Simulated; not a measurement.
# YbS in the rock-salt structure: parallel and opposed starts

Several magnetic starts are tried on YbS in the rock-salt structure.

Program: an electronic-structure code. Level of theory: PBEsol with U = 4.8 eV on Yb f, ortho-atomic projectors; plane waves, U on orthogonalised atomic orbitals unless named otherwise, collinear spin, no spin–orbit coupling. Results are calculated unless marked as measured.

Report form: the programs' logs are mostly left out.

## (1) The structure

The structure is cubic, space group Fm-3m (No. 225). The conventional cell has a = 5.585 Å, b = 5.585 Å, c = 5.585 Å, α = 90.00°, β = 90.00°, γ = 90.00°. Yb has 6 S at 2.79 Å nearest. Nearest to S lie 6 Yb at 2.79 Å. rocksalt prototype, lattice guessed from radii. Farther neighbours and most contacts between anions are not listed.

This cell was built for the study (rocksalt prototype, lattice guessed from radii), not taken from an experiment; the compound need not form in this structure.

Open 4f shells have many stationary orbital fillings and no spin–orbit coupling acts here, so energy differences of a few meV can stem from the filling and not from the order.

The cell was relaxed beforehand under PBEsol with U = 6 eV on Yb f, ortho-atomic projectors, from parallel moments.

## (2) A first run with parallel moments

One run in the crystal's own cell, under PBEsol with U = 4.8 eV on Yb f, ortho-atomic projectors, shows which elements keep a moment. Transition or f elements with 0.3 μB or more enter the spin model; moments induced on other atoms do not.

Contents of input.yaml:

```yaml
crystal:
  lattice:
    - [0.0, 2.792388623, 2.792388623]
    - [2.792388623, 0.0, 2.792388623]
    - [2.792388623, 2.792388623, 0.0]
  atoms:
    - { symbol: Yb, position: [0.0, 0.0, 0.0], spin: 1.0 }
    - { symbol: S, position: [0.5, 0.5, 0.5] }
magnetization:
  spin_polarized: true
kpoints:
  mp_grid: { grid: [8, 8, 8] }
hamiltonian:
  xc: pbesol
  hubbard:
    sites: [{ species: Yb, l: f, u_eff: 4.8 }]
    projectors: ortho-atomic
scf:
  occupations: { method: fermi_dirac, width: 0.05 }
output:
  eigenvalues: true
```

Started as:

```
$ dft run input.yaml --threads 4 --pin off --max-ram 8192MiB --backend cpu --events-out ev --progress --plain --runs-dir out
```

Run time: 12 s. Hardware: 4 threads of Arm Neoverse V2, shared host; peak memory 0.36 GiB; 43 s of CPU time.

No atom keeps a moment above 0.05 μB.

The run ends non-magnetic; no element reaches 0.3 μB.

## (3) Parallel start

The parallel start is run again with a narrower occupation width, which is kinder to small moments.

Changes to input.yaml since step 2:

```diff
@@ -18,3 +18,3 @@
 scf:
-  occupations: { method: fermi_dirac, width: 0.05 }
+  occupations: { method: fermi_dirac, width: 0.04 }
 output:
```

The job ended after 13 s (4 threads; peak memory 0.36 GiB).

No atom keeps a moment above 0.05 μB.

The run ends non-magnetic.

## (4) Compensated q=(0,1/2,1/2) +− start

Some crystals lose a parallel moment but keep an opposed one, so this pattern is tried.

input.yaml, the sections that differ from step 3:

```yaml
crystal:
  lattice:
    - [0.0, 2.792388623, 2.792388623]
    - [5.584777246, 0.0, 5.584777246]
    - [5.584777246, 2.792388623, 2.792388623]
  atoms:
    - { symbol: Yb, position: [0.0, 0.0, 0.0], spin: 1.0 }
    - { symbol: Yb, position: [0.0, 0.5, 0.0], spin: -1.0 }
    - { symbol: S, position: [0.5, 0.0, 0.5] }
    - { symbol: S, position: [0.5, 0.5, 0.5] }
output:
  eigenvalues: true
  write_density: true
  write_potential: true
  elf: true
  volumetric_format: npy
# magnetization, kpoints, hamiltonian, scf: as in step 3
```

Elapsed: 3 min, on 4 threads; peak memory 0.88 GiB.

No atom keeps a moment above 0.05 μB.

The run ends non-magnetic.

## (5) Compensated q=(0,0,1/2) +− start

This run holds the same structure in another cell (b 7.898 → 3.949 Å, c 6.840 → 7.898 Å, α 30.0 → 60.0°, β 54.7 → 60.0°).

input.yaml, the sections that differ from step 4:

```yaml
crystal:
  lattice:
    - [0.0, 2.792388623, 2.792388623]
    - [2.792388623, 0.0, 2.792388623]
    - [5.584777246, 5.584777246, 0.0]
  atoms:
    - { symbol: Yb, position: [0.0, 0.0, 0.0], spin: 1.0 }
    - { symbol: Yb, position: [0.0, 0.0, 0.5], spin: -1.0 }
    - { symbol: S, position: [0.5, 0.5, 0.25] }
    - { symbol: S, position: [0.5, 0.5, 0.75] }
kpoints:
  mp_grid: { grid: [8, 8, 4] }
output:
  eigenvalues: true
# magnetization, hamiltonian, scf: as in step 4
```

Wall time 92 s (4 threads); peak memory 0.58 GiB.

No atom keeps a moment above 0.05 μB.

The run ends non-magnetic.

## (6) Summary of results

* start “parallel +”: non-magnetic
* start “compensated q=(0,1/2,1/2) +−”: non-magnetic
* start “compensated q=(0,0,1/2) +−”: non-magnetic

What this shows: YbS in the rock-salt structure keeps no moment at this level from any start that finished. In an undistorted cell degenerate orbitals stay equally filled, which can quench a moment that a distorted cell would keep. Open 4f shells have many stationary orbital fillings and no spin–orbit coupling acts here, so energy differences of a few meV can stem from the filling and not from the order. The cell was built from a prototype and relaxed; a distortion that needs a larger cell, or another structure that the compound may prefer, is not captured.

[Logs and program files are shortened in this print: banners, set-up blocks, solver, clock and traceback lines can be left out without a mark of their own.]

[Logs are printed without paths, hosts, clocks, repeated set-up lines and the standing remarks that a program may print on its own settings, such as how far it seeks lower states.]

[Hosts, paths, dates, database ids (printed as entryN), source tags and the programs' standing remarks are cut or masked in the printed files.]

[Where a cell is said to come from a database of computed structures, the database is the Materials Project.]
